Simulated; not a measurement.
**Ta(110) slab, 5 layers: phonon inputs changed**

Aim: a phonon run on Ta(110) slab, 5 layers at the usual settings, then tests of other inputs against it.

Calculated with an electronic-structure code; DFT PBE, scalar-relativistic, plane waves, PAW.

## Step 1: The starting structure

The cell holds 5 atoms: 5 Ta. Its edges and angles: a = 2.837 Å, b = 2.837 Å, c = 42.468 Å, α = 90.0°, β = 90.0°, γ = 70.7°. Vacuum lies along c.

As a file:

```cif
data_structure
_symmetry_space_group_name_H-M 'P 1'
_symmetry_Int_Tables_number 1
_cell_length_a 2.8373
_cell_length_b 2.8373
_cell_length_c 42.4676
_cell_angle_alpha 90.000
_cell_angle_beta 90.000
_cell_angle_gamma 70.732
_cell_volume 322.73
loop_
_atom_site_label
_atom_site_type_symbol
_atom_site_fract_x
_atom_site_fract_y
_atom_site_fract_z
_atom_site_occupancy
Ta1 Ta 0.00000 0.00000 0.15362 1
Ta2 Ta 0.50000 0.50000 0.20723 1
Ta3 Ta 0.00000 0.00000 0.26295 1
Ta4 Ta 0.50000 0.50000 0.31867 1
Ta5 Ta 0.00000 0.00000 0.37229 1
```

## Step 2: Modes at Γ

The cell comes from relaxations at this level that are not shown. The zone centre is the only wavevector solved here; it holds the modes that light can see, as far as symmetry allows. No field response is asked, since the mesh shows no gap.

input.yaml

```yaml
crystal:
  lattice:
    - [1.642249864, 2.3137652959, 0.0]
    - [-1.642249864, 2.3137652959, 0.0]
    - [0.0, 0.0, 42.4675810856]
  atoms:
    - { symbol: Ta, position: [0.0, 0.0, 0.1536162062] }
    - { symbol: Ta, position: [0.5, 0.5, 0.2072277466] }
    - { symbol: Ta, position: [0.0, 0.0, 0.2629512846] }
    - { symbol: Ta, position: [0.5, 0.5, 0.3186748226] }
    - { symbol: Ta, position: [0.0, 0.0, 0.372286363] }
  periodic: [true, true, false]
kpoints:
  mp_grid: { grid: [16, 16, 1] }
hamiltonian:
  xc: pbe
scf:
  occupations: { method: methfessel_paxton, width: 0.2 }
output:
  eigenvalues: true
phonons:
  method: dfpt
```

Started as:

```console
dft run input.yaml --threads 8 --pin off --max-ram 14336MiB --backend cpu --events-out ev --progress --plain --runs-dir out
```

Numbers of over 12 decimals in the logs are rounded to 6 here.

The log of the run:

```text
Warning: crystal.symmetry: narrowed to the stabiliser of the run's FFT grids — unitary ops 8 → 4. A phonons.method: dfpt run fills in the rows of the dynamical matrix that it does not solve by its symmetry operations, which is exact only for operations that map its FFT grids onto themselves: filled in by any other, the frequencies could depend on the order in which like atoms are typed, or, by more than the grids' own error, on where the crystal sits among the grids' points. Excluded: 4 operations. The run can therefore solve more perturbations, solve them on more k-points, or both, and cost more. [rest of the remark cut]
Engine: dft, aarch64-unknown-linux-gnu
Pseudopotentials: kind: paw
Pseudopotential: Ta, paw, valence charge 13, recommended cutoff 420 eV (normal), Ta.paw
Functional definition: PBE
  parameter kappa = 0.804
  parameter beta = 0.066725
  exchange = pbe_x(kappa = kappa, mu = beta*pi^2/3)
  correlation = pbe_c(beta = beta)
Crystal: 5 atoms, lattice volume = 322.735 Å³
Basis set: ecut = 420 eV, 6335 PW (Γ), exchange–correlation on 40×40×576 points (8 copies of the dense FFT grid, shifted against one another)
Bands: 39, of which v1, the nominal top of the filled ones, is band 33 counted from 1 (32 counted from 0)
Symmetry: 8 space group operations
k-points: 73 of 256 (irreducible under 4 space group operations)
Non-local potential: Ta, projectors of the file, l = 0: 3, l = 1: 2, l = 2: 2, l = 3: 1
PAW form: soft (Blöchl's): semilocal exchange-correlation on the pseudo side does not see the compensation charge
PAW one-centre angular grid: Ta, 590 points (default); XC on 64 Gauss nodes
Initial density: superposition of atomic densities (neutral atoms: chi_scale 0, normalization atom), corrected by the library's trained network
Initial wavefunctions: pseudopotential atomic-orbital guess
Functional: x = pbe(κ = 0.804, μ = 0.219515), c = pbe(β = 0.066725)
SCF iter   1: F=—  HF=-49659.061786 eV  |F-HF|=—  |Δ(HF+E_count)|=         —  Δρ=6.61e-3  dr2=4.67e0  ethr=1.77e-3  ⟨swp⟩=12.8  Hψ=19719  notcnv=0
preconditioner: auto → LDOS  [metal: Δε(μ)=0.006 eV  Ē_g=3.854 eV  σ=0.200 eV  W_gap=0.03  n_scr=28 (ndim 8)  ℏωp=10.3 eV  f_vac=0.673  D(μ)=7.13/eV (n_scr^D=26)  β→1.0]
SCF iter   2: F=—  HF=-49658.967269 eV  |F-HF|=—  |Δ(HF+E_count)|=   9.45e-2  S|Δr|=    0.00e0  Δρ=1.64e-3  dr2=4.78e-2  ethr=1.77e-3  ⟨swp⟩=2.2  Hψ=3597  notcnv=0  defer=2
SCF iter   3: F=—  HF=-49658.966699 eV  |F-HF|=—  |Δ(HF+E_count)|=   5.69e-4  S|Δr|=    0.00e0  Δρ=4.34e-4  dr2=4.99e-3  ethr=7.36e-5  ⟨swp⟩=3.0  Hψ=4690  notcnv=0  defer=2
SCF iter   4: F=—  HF=-49658.966816 eV  |F-HF|=—  |Δ(HF+E_count)|=   1.17e-4  S|Δr|=    0.00e0  Δρ=9.66e-5  dr2=2.21e-4  ethr=7.68e-6  ⟨swp⟩=3.3  Hψ=4931  notcnv=0  defer=2
SCF iter   5: F=—  HF=-49658.966829 eV  |F-HF|=—  |Δ(HF+E_count)|=   1.22e-5  S|Δr|=    0.00e0  Δρ=3.32e-5  dr2=7.97e-6  ethr=3.40e-7  ⟨swp⟩=4.2  Hψ=6557  notcnv=0  defer=2
SCF iter   6: F=—  HF=-49658.966827 eV  |F-HF|=—  |Δ(HF+E_count)|=   1.40e-6  S|Δr|=    0.00e0  Δρ=9.83e-6  dr2=4.43e-7  ethr=1.23e-8  ⟨swp⟩=4.1  Hψ=7560  notcnv=0  defer=2
SCF iter   7: F=—  HF=-49658.967052 eV  |F-HF|=—  |Δ(HF+E_count)|=   2.25e-4  S|Δr|=    0.00e0  Δρ=3.64e-6  dr2=7.27e-8  ethr=6.81e-10  ⟨swp⟩=3.7  Hψ=6909  notcnv=0  defer=1
SCF iter   8: F=—  HF=-49658.967052 eV  |F-HF|=—  |Δ(HF+E_count)|=   7.18e-8  S|Δr|=    0.00e0  Δρ=9.11e-7  dr2=6.83e-9  ethr=1.12e-10  ⟨swp⟩=3.7  Hψ=6255  notcnv=0  defer=1
SCF iter   9: F=—  HF=-49658.967052 eV  |F-HF|=—  |Δ(HF+E_count)|=   1.68e-8  S|Δr|=    0.00e0  Δρ=2.81e-7  dr2=3.73e-10  ethr=1.05e-11  ⟨swp⟩=3.9  Hψ=6386  notcnv=0  defer=1
SCF iter  10: F=—  HF=-49658.967052 eV  |F-HF|=—  |Δ(HF+E_count)|=  9.90e-10  S|Δr|=    0.00e0  Δρ=8.10e-8  dr2=6.72e-11  ethr=1.00e-12  ⟨swp⟩=3.5  Hψ=6120  notcnv=0  defer=1
SCF iter  11: F=—  HF=-49658.967052 eV  |F-HF|=—  |Δ(HF+E_count)|=  6.77e-10  S|Δr|=    0.00e0  Δρ=2.10e-8  dr2=1.03e-11  ethr=1.00e-12  ⟨swp⟩=1.8  Hψ=3209  notcnv=0  defer=1
SCF iter  12: F=-49658.967052 eV  HF=-49658.967052 eV  |F-HF|=3.78e-10  |Δ(HF+E_count)|=   1.46e-9  S|Δr|=    0.00e0  Δρ=6.81e-9  dr2=3.49e-13  ethr=1.00e-12  ⟨swp⟩=22.3  Hψ=23453  notcnv=0
SCF 1 converged in 12 iterations: F = -49658.967052 eV  dr2 = 3.49e-13
  greatest PAW one-centre occupation: 1.000 electrons in one spin orbital (limit 2), on the Ta atom at site 4 (counted from 0), in its partial waves of l = 0
DFPT response loops at Γ: preconditioner auto → none (partly filled bands, converged f_vac=0.673); β = 0.50; Broyden in place of MSR1
SCF converged after 12 iterations
Stability not checked: this state was not tested for a lower state beside it, because cold or Methfessel-Paxton smearing, or corrected tetrahedra, fill the levels in a way that the test cannot read (fill_not_monotonic; see scf.lower_state_search)
Free energy (F): -49658.967052 eV
Harris-Foulkes:  -49658.967052 eV  (|F-HF|=3.78e-10)
Internal energy: -49658.962958 eV  (E = F + TS)
E sigma→0 (E₀):  -49658.966029 eV
Entropy (-TS):   -0.004094 eV (-0.819 meV/atom)
Fermi energy:    -4.781451 eV
--- Per-component energies (eV) ---
  E_band       = -2044.012156
  E_kinetic    = 1827.061251
  E_local      = -343709.386230  (includes V_loc(G=0)·N_el)
  E_nonlocal   = 75.402316
  E_hartree    = 170672.227486
  E_xc         = -1089.813030
  E_vxc        = -1016.914878  (∫ρ·V_xc dr)
  E_paw        = -41983.133311  (= ΣΔE_a)
  E_vpaw       = -564.630144  (= ΣTr[D̂ρ^β])
  E_aug_tail   = 0.000747  (compensation charges beyond the density's cutoff)
  E_ewald      = 164548.677813
  E_smearing   = -0.004094  (= −TS)
  E_closure    = 0.000000  (closes the sum)
  Σ components = -49658.967052   (vs F -49658.967052, Δ=0.00e0)
--- Band table (eV; the first three rows and the last of 73) ---
  k-point 0: bands = [... 29 lower, -5.2033, -4.8496, -4.5169, -4.3860, -4.3607, -4.0574, -3.6859, -3.5072, ... 2 higher]
  k-point 1: bands = [... 29 lower, -5.2385, -4.8444, -4.5794, -4.4727, -4.3385, -4.1051, -3.7187, -3.6414, ... 2 higher]
  k-point 2: bands = [... 29 lower, -5.3589, -4.9237, -4.7211, -4.6578, -4.5131, -4.1454, -3.8979, -3.5792, ... 2 higher]
  k-point 72: bands = [... 29 lower, -5.2354, -4.8806, -3.5597, -2.9387, -2.9252, -2.5305, -2.2836, -1.6591, ... 2 higher]
--- Phonons (Γ-DFPT): 15 representative perturbations + reference, on 73 of 256 k-points (Σ response iterations 70) ---
  ASR residual: 1.660e-4 → 0.000e0 eV/Å²; symmetrization residual: 1.434e-4 eV/Å²
  The last average, over the group as it would stand without the narrowing to the FFT grids, took up to 2.432e-5 eV/Å² of the zone centre's force constants
  ASR residual per site (eV/Å²): 9.04e-5 4.13e-5 1.66e-4 4.86e-5 6.15e-5
  Γ frequencies (cm⁻¹): 0.00 0.00 0.00 23.55 33.30 56.54 58.53 71.03 84.84 92.04 109.27 109.91 136.29 138.99 144.73
  non-analytic LO–TO correction: not included (Born effective charges unavailable; polar crystals: no LO–TO splitting at Γ)
```

It took 7 min on 8 threads of Arm Neoverse N1, shared host; peak memory 3 GiB; 53 min of CPU time.

This step gave:

* gap on the k-mesh: 0 eV
* sum-rule residual before enforcement: 1.66e-4 eV/Å²
* point group: mmm
* area per atom: 1.52 Å²
* highest optical mode at the zone centre (no LO-TO term): 144.7 cm⁻¹
* lowest optical zone-centre mode: 23.55 cm⁻¹

Patterns of degenerate modes are one choice out of their space. Modes at Γ:

```
mode  frequency (cm⁻¹)  symmetry
   1               0.0  acoustic
   2               0.0  acoustic
   3               0.0  acoustic
   4              23.6       B3g
   5              33.3       B2g
   6              56.5       B2u
   7              58.5        Ag
   8              71.0       B3u
   9              84.8       B3g
  10              92.0       B2u
  11             109.3       B1u
  12             109.9       B2g
  13             136.3        Ag
  14             139.0       B3u
  15             144.7       B1u
```

Displacements in mode 4 (23.6 cm⁻¹), the largest set to 1:
```
Ta1  0.00  1.00  0.00
Ta2  0.00  0.70  0.00
Ta3  0.00  0.00  0.00
Ta4  0.00 -0.70  0.00
Ta5  0.00 -1.00  0.00
```

Displacements in mode 8 (71.0 cm⁻¹), the largest set to 1:
```
Ta1 -0.73  0.00  0.00
Ta2  0.23  0.00  0.00
Ta3  1.00  0.00  0.00
Ta4  0.23  0.00  0.00
Ta5 -0.73  0.00  0.00
```

Before it was imposed, the acoustic sum rule was missed by 1.7e-4 eV/Å². Small misses are needed for a sound result but don't prove that mesh and cutoff are converged. The lowest optical mode is real, 23.6 cm⁻¹.

## Step 3: Test: finite displacements in the unit cell alone

The change under test: finite displacements in the unit cell alone. Against the base run the input also has a cap on SCF iterations.

input.yaml: that of step 2 with these lines changed.

```diff
@@ -18,2 +18,3 @@
   occupations: { method: methfessel_paxton, width: 0.2 }
+  max_iter: 60
 output:
@@ -21,2 +22,2 @@
 phonons:
-  method: dfpt
+  method: fd
```

The log of the run:

```text
Error: invalid value for `phonons.supercell`: required by the finite-displacement method on a deck with neither qmesh nor qpoints — the diagonal repeat sets the real-space truncation of the force constants; set supercell: [n1, n2, n3], or qmesh: [n1, n2, n3] to solve the wavevectors of that mesh each in its own smallest supercell, or method: dfpt for the supercell-free response
```

Elapsed: 0.03 s, on 8 threads; peak memory 0.032 GiB.

The program refused the input before any cycle.

The program's message: “Error: invalid value for `phonons.supercell`: required by the finite-displacement method on a deck with neither qmesh nor qpoints — the diagonal repeat sets the real-space truncation of the force cons …”

The fault put into the input: finite displacements without a supercell.

## Step 4: Test: response accuracy low

The change under test: response accuracy low. The key sets when the response loops end. Against the base run the input also has a 2×2×1 q mesh.

input.yaml: that of step 3 with these lines changed.

```diff
@@ -18,3 +18,2 @@
   occupations: { method: methfessel_paxton, width: 0.2 }
-  max_iter: 60
 output:
@@ -22,2 +21,8 @@
 phonons:
-  method: fd
+  method: dfpt
+  qmesh: [2, 2, 1]
+  temperatures: { t_max: 1000, t_step: 50 }
+  qpath:
+    path: [[0.0, 0.0, 0.0], [0.5, 0.5, 0.0], [0.62405531, 0.37594469, 0.0]]
+    npoints: 10
+  response_accuracy: low
```

The log of the run:

```text
[...]
Crystal: 5 atoms, lattice volume = 322.735 Å³
Basis set: ecut = 420 eV, 6335 PW (Γ), exchange–correlation on 40×40×576 points (8 copies of the dense FFT grid, shifted against one another)
Bands: 39, of which v1, the nominal top of the filled ones, is band 33 counted from 1 (32 counted from 0)
[... 1 set-up line as in the run before ...]
k-points: 73 of 256 (irreducible under 4 space group operations)
[...]
SCF iter   1: F=—  HF=-49659.061786 eV  |F-HF|=—  |Δ(HF+E_count)|=         —  Δρ=6.61e-3  dr2=4.67e0  ethr=1.77e-3  ⟨swp⟩=12.8  Hψ=19719  notcnv=0
[...]
SCF iter  12: F=-49658.967052 eV  HF=-49658.967052 eV  |F-HF|=3.78e-10  |Δ(HF+E_count)|=   1.46e-9  S|Δr|=    0.00e0  Δρ=6.81e-9  dr2=3.49e-13  ethr=1.00e-12  ⟨swp⟩=22.3  Hψ=23453  notcnv=0
SCF 1 converged in 12 iterations: F = -49658.967052 eV  dr2 = 3.49e-13
[...]
phonons: the bands overlap, so this run is a metal and interpolates without the dipole-dipole term. If the crystal is really an insulator or semiconductor, its LO-TO splitting is missing
NSCF: frozen V_eff on 73 k-points
WARN: eigensolver did not converge (k=0): 1 band(s) unlocked after 3 eigensolves, warm-restarted (20 sweeps on the last) at ethr=1.67e-12 eV (storage-precision floor; scheduled 1.00e-12 eV) (lowest unlocked band 38, counted from 0; max residual 4.54e-5 eV among the unlocked bands, 4.54e-5 eV over every band; other slots of this pass that fall short are told together in one closing line; warning suppressed until the next SCF loop or pass starts)
WARN: eigensolver did not converge in 10 slots of this pass, the one above among them; of largest residual over every band (k=2): 1 band(s) unlocked (lowest unlocked band 38, counted from 0; max residual 2.68e-3 eV among the unlocked bands, 2.68e-3 eV over every band); of lowest unlocked band (k=0): band 38
[...]
DFPT response loops at q = (0, 0, 0) (fractional): preconditioner auto → none (partly filled bands, converged f_vac=0.673); β = 0.50; Broyden in place of MSR1
[...]
SCF converged after 12 iterations
[...]
Free energy (F): -49658.967052 eV
[...]
Internal energy: -49658.962958 eV  (E = F + TS)
E sigma→0 (E₀):  -49658.966029 eV
Entropy (-TS):   -0.004094 eV (-0.819 meV/atom)
Fermi energy:    -4.781451 eV
[...]
--- Band table (eV; the first three rows and the last of 73) ---
  k-point 0: bands = [... 29 lower, -5.2033, -4.8496, -4.5169, -4.3860, -4.3607, -4.0574, -3.6859, -3.5072, ... 2 higher]
  k-point 1: bands = [... 29 lower, -5.2385, -4.8444, -4.5794, -4.4727, -4.3385, -4.1051, -3.7187, -3.6414, ... 2 higher]
  k-point 2: bands = [... 29 lower, -5.3589, -4.9237, -4.7211, -4.6578, -4.5131, -4.1454, -3.8979, -3.5792, ... 2 higher]
  k-point 72: bands = [... 29 lower, -5.2354, -4.8806, -3.5597, -2.9387, -2.9252, -2.5305, -2.2836, -1.6591, ... 2 higher]
--- Phonons (Γ-DFPT): 15 representative perturbations + reference (Σ response iterations 61) ---
  ASR residual: 1.112e-3 → 0.000e0 eV/Å²; symmetrization residual: 7.514e-4 eV/Å²
[...]
ASR residual per site (eV/Å²): 6.73e-4 1.11e-3 5.35e-4 1.11e-3 8.36e-4
[...]
--- Phonons (arbitrary-q DFPT): 3 irreducible q on the 2×2×1 mesh ---
  q = [0.0000, 0.0000, 0.0000] (star 1, of the zone-centre solve; hermiticity 1.71e-4, symmetrization 7.30e-14, taken by the last average 1.36e-5): -0.00 0.00 0.00 23.54 33.30 56.54 58.54 71.02 84.83 92.03 109.27 109.90 136.29 138.98 144.73
  q = [0.0000, -0.5000, 0.0000] (star 2, 15 solved perturbations on 130 of 256 k-point pairs; hermiticity 3.86e-5, symmetrization 4.15e-7, taken by the last average 7.12e-6): 65.60 74.25 82.76 91.05 96.17 96.91 111.85 119.34 127.10 135.89 135.92 137.54 155.24 173.40 174.30
[...]
sum rule: each row above includes the acoustic sum rule's correction from the zone centre's row sums; it moved no ω² by more than (1.29 cm⁻¹)²
  mesh force constants: q→R imaginary residual 5.57e-18; ASR residual 1.112e-3 → 0.000e0 eV/Å²; symmetrization residual 4.441e-16 eV/Å²
  interpolated dispersion: 21 rows × 15 modes
  density of states and harmonic sums: on the 24×24×1 q-mesh, interpolated from the force constants of a 2×2×1 supercell (no non-analytic term)
  largest difference from the sums on the solved wave vectors: F 1.27e-1 eV, S 1.91e-4 and C_V 6.42e-5 eV/K
  zero-point energy: 0.107339 eV/cell   skipped modes (ω ≤ 0): 3   left out of the sums: 3.47e-4 of the cell's modes: C_V's classical limit lies that fraction below 3 k_B per atom; for a crystal, a wire or a layer, F and S can be off by more, and a phonons.interpolated_qmesh denser along its periods is the remedy for the sampling
```

Wall time 21 min (8 threads); peak memory 4.1 GiB; 2.7 h of CPU time.

Numbers from this step:

```
sum-rule residual before enforcement                    : 0.001112 eV/Å²
lowest frequency on the path                            : 0 cm⁻¹
highest frequency on the path or at a solved wavevector : 182.3 cm⁻¹
mean frequency                                          : 115.5 cm⁻¹
lowest optical zone-centre mode                         : 23.54 cm⁻¹
lowest mode on the q mesh (acoustic modes at Γ apart)   : 23.54 cm⁻¹
```

Frequencies (cm⁻¹) solved at each irreducible wavevector; negative means imaginary. Frequencies by wavevector, by row:

```csv
q in reciprocal lattice units,star,mode 1,mode 2,mode 3,mode 4,mode 13,mode 14,mode 15
0 0 0,1,0,0,0,23.5,136.3,139,144.7
0 -0.5 0,2,65.6,74.2,82.8,91,155.2,173.4,174.3
-0.5 -0.5 0,1,85.1,97,103.3,105.1,170.2,173.6,182.2
```

Patterns of degenerate modes are one choice out of their space. Modes at Γ:

```
mode  frequency (cm⁻¹)  symmetry
   1               0.0  acoustic
   2               0.0  acoustic
   3               0.0  acoustic
   4              23.5       B3g
   5              33.3       B2g
   6              56.5       B2u
   7              58.5        Ag
   8              71.0       B3u
   9              84.8       B3g
  10              92.0       B2u
  11             109.3       B1u
  12             109.9       B2g
  13             136.3        Ag
  14             139.0       B3u
  15             144.7       B1u
```

With response accuracy low the modes at Γ move by less than 0.1 cm⁻¹.

## Step 5: What came out

| Item | Value |
| --- | --- |
| highest optical mode at the zone centre (no LO-TO term), base | 145 cm⁻¹ |
| lowest optical zone-centre mode, base | 23.6 cm⁻¹ |
| highest optical mode at the zone centre (no LO-TO term), response accuracy low | 145 cm⁻¹ |
| lowest optical zone-centre mode, response accuracy low | 23.5 cm⁻¹ |

With finite displacements in the unit cell alone the run was refused at the start: finite displacements without a supercell. With response accuracy low the modes at Γ move by less than 0.1 cm⁻¹. With no gap, or one that is small against the smearing, the frequencies hang on the k mesh and the smearing, most of all near Kohn anomalies. In a sheet or slab the interpolated bending branch near Γ is rough, since the rotational sum rule isn't imposed. Spin-orbit coupling is left out, which can matter for the heavy elements here. The starting cell was built on a prototype and not taken from a measurement. These are harmonic frequencies at zero temperature: anharmonic shifts, linewidths and thermal expansion are left out.

[Logs are printed without paths, hosts, clocks, repeated set-up lines and the standing remarks that a program may print on its own settings, such as how far it seeks lower states.]

[Hosts, paths, dates, database ids (printed as entryN), source tags and the programs' standing remarks are cut or masked in the printed files.]
